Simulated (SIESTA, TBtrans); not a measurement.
# Green-function transport: 1 layer of Rh in Au(111), on the host's in-plane sites, first of a series

Aim: the trend of the conductance over a series that starts from 1 layer of Rh in Au(111), on the host's in-plane sites. The current runs along the third cell vector; the first and last atoms are layers of the leads.

Method: PBEsol, numerical atomic orbitals (DZP), PseudoDojo norm-conserving files converted to PSML; Green functions with half-infinite leads, in the first sound run; inputs show where later runs differ, in SIESTA 5.4.2 and TBtrans 5.4.2.

## (1) Starting point

The cell holds 15 atoms: 14 Au and 1 Rh. Cell: a = 2.949 Å, b = 2.949 Å, c = 35.571 Å, α = 90.0°, β = 90.0°, γ = 60.0°. Regions: left electrode layer, 3 atoms (3 Au); scattering region, 9 atoms (8 Au and 1 Rh); right electrode layer, 3 atoms (3 Au). The structure's axis is c.

Coordinates:

```xyz
15
Lattice="2.9486 0.0000 0.0000 1.4743 2.5536 0.0000 0.0000 0.0000 35.5711" Properties=species:S:1:pos:R:3 pbc="T T T"
Au    0.0000    0.0000    1.2038
Au    1.4743    0.8512    3.6113
Au    2.9486    1.7024    6.0189
Au    0.0000    0.0000    8.4264
Au    1.4743    0.8512   10.8340
Au    2.9486    1.7024   13.2415
Rh    0.0000    0.0000   15.3780
Au    1.4743    0.8512   17.5144
Au    2.9486    1.7024   19.9220
Au    0.0000    0.0000   22.3295
Au    1.4743    0.8512   24.7371
Au    2.9486    1.7024   27.1446
Au    0.0000    0.0000   29.5522
Au    1.4743    0.8512   31.9597
Au    2.9486    1.7024   34.3673
```

## (2) Bulk run of the lead

The half-infinite leads enter through self-energies, which come from the Hamiltonian of one bulk principal layer. This run also gives the lead's Fermi level, to which the junction is matched.

Input file ELEC.fdf:

```
SystemLabel ELEC
NumberOfAtoms 3
NumberOfSpecies 2
%block ChemicalSpeciesLabel
  1 79 Au
  2 45 Rh
%endblock ChemicalSpeciesLabel
LatticeConstant 1.0 Ang
%block LatticeVectors
  2.948635 0.000000 0.000000
  1.474318 2.553593 0.000000
  0.000000 0.000000 7.222652
%endblock LatticeVectors
AtomicCoordinatesFormat Ang
%block AtomicCoordinatesAndAtomicSpecies
  0.000000 0.000000 1.203775 1
  1.474318 0.851198 3.611326 1
  2.948635 1.702395 6.018877 1
%endblock AtomicCoordinatesAndAtomicSpecies
XC.Functional GGA
XC.Authors PBEsol
PAO.BasisSize DZP
PAO.EnergyShift 0.01 Ry
PAO.SplitNorm 0.15
Mesh.Cutoff 300 Ry
ElectronicTemperature 300 K
Spin non-polarized
MaxSCFIterations 200
SCF.MustConverge true
SCF.DM.Tolerance 0.0001
SCF.H.Tolerance 0.001 eV
SCF.Mixer.Method Pulay
SCF.Mixer.Weight 0.05
SCF.Mixer.History 10
WriteMullikenPop 1
%block kgrid.MonkhorstPack
  10 0 0 0.0
  0 10 0 0.0
  0 0 14 0.0
%endblock kgrid.MonkhorstPack
Diag.ParallelOverK true
TS.HS.Save true
TS.DE.Save true
```

Command:

```console
$ OMP_NUM_THREADS=1 mpirun -n 4 siesta ELEC.fdf > s0.lead.out
```

Log:

```text
[set-up: chosen lines alone; mixer, timer, moment and ruler lines and repeats of a warning are left out throughout]
                           *  WELCOME TO SIESTA  *
reinit: Reading from file ELEC.fdf
reinit: System Label: ELEC
Semicore shell(s) with  8 electrons included in the valence for Au
Semicore shell(s) with  8 electrons included in the valence for Rh
%block PAO.Basis                 # Define Basis set
# WARNING: This information might be incomplete!
Au                    5                    # Species label, number of l-shells
 n=5   0   1                         # n, l, Nzeta
   2.437
   1.000
 n=6   0   2                         # n, l, Nzeta
   6.081      4.409
   1.000      1.000
 n=5   1   1                         # n, l, Nzeta
   2.873
   1.000
 n=6   1   1                         # n, l, Nzeta
   6.081
   1.000
 n=5   2   2                         # n, l, Nzeta
   4.658      3.122
   1.000      1.000
Rh                    5                    # Species label, number of l-shells
 n=4   0   1                         # n, l, Nzeta
   2.641
   1.000
 n=5   0   2                         # n, l, Nzeta
   7.239      5.349
   1.000      1.000
 n=4   1   1                         # n, l, Nzeta
   2.985
   1.000
 n=5   1   1                         # n, l, Nzeta
   7.239
   1.000
 n=4   2   2                         # n, l, Nzeta
   4.772      3.176
   1.000      1.000
%endblock PAO.Basis
siesta: System type = bulk
initatomlists: Number of atoms, orbitals, and projectors:      3    57    75
redata: Spin configuration                          = none
redata: Mesh Cutoff                                 =   300.0000 Ry
redata: Max. number of SCF Iter                     =      200
Total number of electrons:    57.000000
siesta: k-grid: Number of k-points = 760
Attempting to read DM from file... Failed...
InitMesh: MESH = 30 x 30 x 80 = 72000
InitMesh: Mesh cutoff (required, used) =   300.000   339.069 Ry
[...]
iscf     Eharris(eV)        E_KS(eV)     FreeEng(eV)     dDmax    Ef(eV) dHmax(eV)
   scf:    1   -12003.351506   -12019.788533   -12019.793552  1.755087  0.518498 12.389365
   scf:    2   -12024.613823   -12022.245847   -12022.250803  0.101027  0.229066 10.948683
   scf:    3   -12034.540578   -12030.838873   -12030.840760  0.643395 -1.685947  0.122221
   scf:    4   -12030.817917   -12030.830463   -12030.832326  0.017208 -1.751303  0.235993
   scf:    5   -12030.842991   -12030.839477   -12030.841381  0.015413 -1.801450  0.023104
   scf:    6   -12030.839161   -12030.839337   -12030.841247  0.001912 -1.786305  0.039180
   scf:    7   -12030.839664   -12030.839523   -12030.841427  0.001626 -1.788048  0.011862
   scf:    8   -12030.839572   -12030.839554   -12030.841455  0.000751 -1.786448  0.001359
mix: Pulay -- inversion failed, > SVD [rank/size] 4 / 7
   scf:    9   -12030.839555   -12030.839554   -12030.841455  0.000082 -1.786554  0.000175
SCF Convergence by DM+H criterion
max |DM_out - DM_in|         :     0.0000817091
max |H_out - H_in|      (eV) :     0.0001753699
SCF cycle converged after 9 iterations
[...]
siesta: E_KS(eV) =           -12030.8396
[...]
Max    0.010795    constrained
[...]
siesta: Final energy (eV):
siesta:  Band Struct. =   -1887.949621
siesta:       Kinetic =    3461.028705
siesta:       Hartree =    2214.528353
siesta:         Edftu =       0.000000
siesta:       Eso     =       0.000000
siesta:    Ext. field =       0.000000
siesta:         Exch. =   -1916.826090
siesta:         Corr. =    -131.012666
siesta:     Bulk bias =       0.000000
siesta:   Exch.-corr. =   -2047.838755
siesta:  Ion-electron =   -8260.922472
siesta:       Ion-ion =   -7397.635385
siesta:       Ekinion =       0.000000
siesta: D3 dispersion =       0.000000
siesta:         Total =  -12030.839554
siesta:         Fermi =      -1.786554
[...]
WARNING: BASIS_ENTHALPY and BASIS_HARRIS_ENTHALPY files are deprecated. They will be removed in future releases.
[...]
Mulliken Atomic Populations:
Atom #   charge [q] valence [e]  Species
     1    -0.000028   19.000028  Au
     2     0.000056   18.999944  Au
     3    -0.000028   19.000028  Au
--------------------
 Total     0.000000
[...]
Job completed
Job completed
```

Elapsed: 8 s, on 4 MPI ranks of Arm Neoverse V1, shared host; peak memory 0.66 GiB.

Numbers from this step:

```
free energy                                    : -12030.8415 eV
Fermi energy                                   : -1.787 eV
orbitals                                       : 57
largest coupling past the next principal layer : 0 eV
```

SIESTA lists orbital radii in bohr. The longest on the lead's atoms, 6.08 bohr, is 3.22 Å, so two such orbitals overlap up to 6.44 Å; the nearest atoms of layers two apart are 9.78 Å apart. The projectors of the pseudopotentials let the Hamiltonian reach a little farther than the overlap.

A principal layer may touch only the next one. The stored Hamiltonian has no element past the next layer.

## (3) Self-consistent junction, 0 V, 15 atoms, case layers 1

This step: PBEsol, numerical atomic orbitals (DZP), PseudoDojo norm-conserving files converted to PSML; periodic run of the junction (SIESTA 5.4.2).

The junction runs as a periodic cell, and its Hamiltonian is saved for the transmission.

Input file DEV.fdf:

```
SystemLabel DEV
NumberOfAtoms 15
NumberOfSpecies 2
%block ChemicalSpeciesLabel
  1 79 Au
  2 45 Rh
%endblock ChemicalSpeciesLabel
LatticeConstant 1.0 Ang
%block LatticeVectors
  2.948635 0.000000 0.000000
  1.474318 2.553593 0.000000
  0.000000 0.000000 35.571073
%endblock LatticeVectors
AtomicCoordinatesFormat Ang
%block AtomicCoordinatesAndAtomicSpecies
  0.000000 0.000000 1.203775 1
  1.474318 0.851198 3.611326 1
  2.948635 1.702395 6.018877 1
  0.000000 0.000000 8.426427 1
  1.474318 0.851198 10.833978 1
  2.948635 1.702395 13.241528 1
  0.000000 0.000000 15.377986 2
  1.474318 0.851198 17.514443 1
  2.948635 1.702395 19.921994 1
  0.000000 0.000000 22.329544 1
  1.474318 0.851198 24.737095 1
  2.948635 1.702395 27.144646 1
  0.000000 0.000000 29.552196 1
  1.474318 0.851198 31.959747 1
  2.948635 1.702395 34.367297 1
%endblock AtomicCoordinatesAndAtomicSpecies
XC.Functional GGA
XC.Authors PBEsol
PAO.BasisSize DZP
PAO.EnergyShift 0.01 Ry
PAO.SplitNorm 0.15
Mesh.Cutoff 300 Ry
ElectronicTemperature 300 K
Spin non-polarized
MaxSCFIterations 200
SCF.MustConverge true
SCF.DM.Tolerance 0.0001
SCF.H.Tolerance 0.001 eV
SCF.Mixer.Method Pulay
SCF.Mixer.Weight 0.05
SCF.Mixer.History 10
WriteMullikenPop 1
%block kgrid.MonkhorstPack
  10 0 0 0.0
  0 10 0 0.0
  0 0 2 0.0
%endblock kgrid.MonkhorstPack
%block TS.Elecs
  Left
  Right
%endblock TS.Elecs
%block TS.Elec.Left
  HS ELEC.TSHS
  DM-init bulk
  chemical-potential Left
  semi-inf-direction -A3
  electrode-position 1
  bulk true
  Eta 0.0001 eV
  Out-of-core true
  tbt.Out-of-core false
%endblock TS.Elec.Left
%block TS.Elec.Right
  HS ELEC.TSHS
  DM-init bulk
  chemical-potential Right
  semi-inf-direction +A3
  electrode-position end -1
  bulk true
  Eta 0.0001 eV
  Out-of-core true
  tbt.Out-of-core false
%endblock TS.Elec.Right
%block TS.ChemPots
  Left
  Right
%endblock TS.ChemPots
%block TS.ChemPot.Left
  mu V/2
  contour.eq
    begin
      C-Left
      T-Left
    end
%endblock TS.ChemPot.Left
%block TS.Contour.C-Left
  part circle
  from -130.0 eV + V/2 to -10 kT + V/2
  points 40
  method g-legendre
%endblock TS.Contour.C-Left
%block TS.Contour.T-Left
  part tail
  from prev to inf
  points 10
  method g-fermi
%endblock TS.Contour.T-Left
%block TS.ChemPot.Right
  mu -V/2
  contour.eq
    begin
      C-Right
      T-Right
    end
%endblock TS.ChemPot.Right
%block TS.Contour.C-Right
  part circle
  from -130.0 eV - V/2 to -10 kT - V/2
  points 40
  method g-legendre
%endblock TS.Contour.C-Right
%block TS.Contour.T-Right
  part tail
  from prev to inf
  points 10
  method g-fermi
%endblock TS.Contour.T-Right
TS.Elecs.Neglect.Principal true
TS.Contours.Eq.Pole 2.5 eV
%block TS.Contours.nEq
  neq
%endblock TS.Contours.nEq
%block TS.Contour.nEq.neq
  part line
  from -|V|/2 - 5 kT to |V|/2 + 5 kT
  delta 0.02 eV
  method mid-rule
%endblock TS.Contour.nEq.neq
Diag.ParallelOverK true
SaveElectrostaticPotential true
DM.UseSaveDM true
SolutionMethod diagon
TS.HS.Save true
```

Command:

```console
$ OMP_NUM_THREADS=1 mpirun -n 4 siesta DEV.fdf > s0.scf0.out
```

Log:

```text
[set-up: chosen lines alone; mixer, timer, moment and ruler lines and repeats of a warning are left out throughout]
                           *  WELCOME TO SIESTA  *
reinit: Reading from file DEV.fdf
reinit: System Label: DEV
Semicore shell(s) with  8 electrons included in the valence for Au
Semicore shell(s) with  8 electrons included in the valence for Rh
# WARNING: This information might be incomplete!
siesta: System type = bulk
initatomlists: Number of atoms, orbitals, and projectors:     15   285   368
redata: Spin configuration                          = none
redata: Mesh Cutoff                                 =   300.0000 Ry
redata: Max. number of SCF Iter                     =      200
Total number of electrons:   283.000000
siesta: k-grid: Number of k-points = 116
Attempting to read DM from file... Failed...
InitMesh: MESH = 30 x 30 x 384 = 345600
InitMesh: Mesh cutoff (required, used) =   300.000   322.085 Ry
[...]
iscf     Eharris(eV)        E_KS(eV)     FreeEng(eV)     dDmax    Ef(eV) dHmax(eV)
   scf:    1   -58940.214758   -59194.147250   -59194.163637  1.719830  0.309711102.448298
   scf:    2   -42079.196074   -53942.058968   -53942.084450  4.899416  1.557792802.288651
   scf:    3   -59952.866194   -59255.832217   -59255.855167  4.981265  0.218492 71.879144
   scf:    4   -59280.091373   -59292.541705   -59292.570223  0.251878 -0.015094 15.638784
   scf:    5   -59318.897416   -59307.792461   -59307.818848  0.186053 -0.375728 11.676655
   scf:    6   -59343.230084   -59329.969235   -59329.990621  0.411066 -1.455754  8.895409
   scf:    7   -59321.003162   -59328.828855   -59328.842308  0.171062 -1.866670 20.328652
   scf:    8   -59330.141945   -59329.506183   -59329.519569  0.004454 -1.863332 17.983415
   scf:    9   -59329.453316   -59329.479785   -59329.493171  0.000173 -1.863461 18.080239
   scf:   10   -59299.080569   -59323.954749   -59323.977321  0.169224 -1.790866 33.445795
   scf:   11   -59326.490571   -59325.253493   -59325.276202  0.012945 -1.803598 30.408267
   scf:   12   -59327.045367   -59331.521879   -59331.536479  0.138001 -1.872335  8.222139
   scf:   13   -59327.974585   -59330.007230   -59330.020597  0.018354 -1.883458 16.614618
   scf:   14   -59331.359363   -59330.724523   -59330.738191  0.007373 -1.902641 13.441744
   scf:   15   -59330.725097   -59330.724996   -59330.738659  0.002726 -1.902838 13.488890
   scf:   16   -59332.424147   -59331.894112   -59331.910433  0.027422 -1.893768  3.938312
   scf:   17   -59331.855322   -59331.875693   -59331.891900  0.006918 -1.896121  4.212347
   scf:   18   -59331.824293   -59331.978186   -59331.996718  0.022595 -1.892493  1.827331
   scf:   19   -59331.862083   -59331.927302   -59331.946350  0.005809 -1.891545  3.245127
   scf:   20   -59331.972979   -59331.951304   -59331.970170  0.001975 -1.894245  2.662598
   scf:   21   -59332.005352   -59331.981771   -59332.000294  0.003728 -1.896626  1.667452
   scf:   22   -59332.004236   -59332.001746   -59332.019697  0.005852 -1.900342  0.090058
   scf:   23   -59332.001261   -59332.001539   -59332.019524  0.000393 -1.900446  0.185901
   scf:   24   -59332.001696   -59332.001834   -59332.019725  0.000902 -1.901060  0.068146
   scf:   25   -59331.998778   -59332.000894   -59332.018938  0.001578 -1.900945  0.341472
   scf:   26   -59332.002058   -59332.001830   -59332.019757  0.001175 -1.901682  0.024205
   scf:   27   -59332.001855   -59332.001846   -59332.019761  0.000136 -1.901710  0.009561
   scf:   28   -59332.001841   -59332.001844   -59332.019761  0.000090 -1.901648  0.001043
   scf:   29   -59332.001838   -59332.001841   -59332.019762  0.000048 -1.901706  0.003529
   scf:   30   -59332.001840   -59332.001840   -59332.019762  0.000035 -1.901777  0.001916
   scf:   31   -59332.001839   -59332.001840   -59332.019762  0.000024 -1.901818  0.000755
SCF Convergence by DM+H criterion
max |DM_out - DM_in|         :     0.0000244349
max |H_out - H_in|      (eV) :     0.0007552223
SCF cycle converged after 31 iterations
[...]
siesta: E_KS(eV) =           -59332.0018
[...]
Max    0.894310    constrained
[...]
siesta: Final energy (eV):
siesta:  Band Struct. =   -9326.667354
siesta:       Kinetic =   17205.113721
siesta:       Hartree =   11007.629116
siesta:         Edftu =       0.000000
siesta:       Eso     =       0.000000
siesta:    Ext. field =       0.000000
siesta:         Exch. =   -9422.763555
siesta:         Corr. =    -644.826104
siesta:     Bulk bias =       0.000000
siesta:   Exch.-corr. =  -10067.589659
siesta:  Ion-electron =  -41041.714905
siesta:       Ion-ion =  -36435.440113
siesta:       Ekinion =       0.000000
siesta: D3 dispersion =       0.000000
siesta:         Total =  -59332.001840
siesta:         Fermi =      -1.901818
siesta: Atomic forces (eV/Ang):
siesta:      1   -0.000001   -0.000001   -0.000308
siesta:      2    0.000000   -0.000000    0.004359
siesta:      3    0.000001    0.000002    0.004579
siesta:      4   -0.000001   -0.000000   -0.026608
siesta:      5   -0.000000   -0.000000    0.015554
siesta:      6    0.000020    0.000011   -0.891745
siesta:      7   -0.000000   -0.000000    0.000329
siesta:      8   -0.000021   -0.000012    0.894310
siesta:      9    0.000000    0.000000   -0.014565
siesta:     10    0.000001    0.000000    0.029094
siesta:     11   -0.000001   -0.000001   -0.000494
siesta:     12   -0.000001   -0.000000   -0.004903
siesta:     13    0.000001    0.000001   -0.004307
siesta:     14    0.000000   -0.000000   -0.004676
siesta:     15    0.000000    0.000000    0.001153
siesta: ----------------------------------------
siesta:    Tot   -0.000000   -0.000000    0.001771
[...]
WARNING: BASIS_ENTHALPY and BASIS_HARRIS_ENTHALPY files are deprecated. They will be removed in future releases.
[...]
Mulliken Atomic Populations:
Atom #   charge [q] valence [e]  Species
     1     0.000078   18.999922  Au
     2     0.000207   18.999793  Au
     3    -0.000208   19.000208  Au
     4    -0.001857   19.001857  Au
     5    -0.004006   19.004006  Au
     6     0.028660   18.971340  Au
     7    -0.044911   17.044911  Rh
     8     0.028642   18.971358  Au
     9    -0.004006   19.004006  Au
    10    -0.001858   19.001858  Au
    11    -0.000208   19.000208  Au
    12     0.000208   18.999792  Au
    13     0.000077   18.999923  Au
    14    -0.000409   19.000409  Au
    15    -0.000408   19.000408  Au
--------------------
 Total    -0.000000
[...]
Job completed
Job completed
```

The job ended after 1.8 min (4 MPI ranks; peak memory 0.88 GiB).

This step gave:

- free energy: -59332.0198 eV
- Fermi energy: -1.902 eV
- orbitals: 285
- lead step: -0.01104 eV

This run is periodic; the leads' self-energies come in only at the next step. Counted from each run's Fermi level, the end layer's on-site energies lie 0.011 eV from those of the bulk electrode, a small step on average.

[end of part 1 of 3]

[Logs are printed without paths, hosts, clocks, repeated set-up lines and the standing remarks that a program may print on its own settings, such as how far it seeks lower states.]

[Hosts, paths, dates, database ids (printed as entryN), source tags and the programs' standing remarks are cut or masked in the printed files.]

[The hand estimate by Mott's formula is printed only where it lies within 25 % of the full integral.]
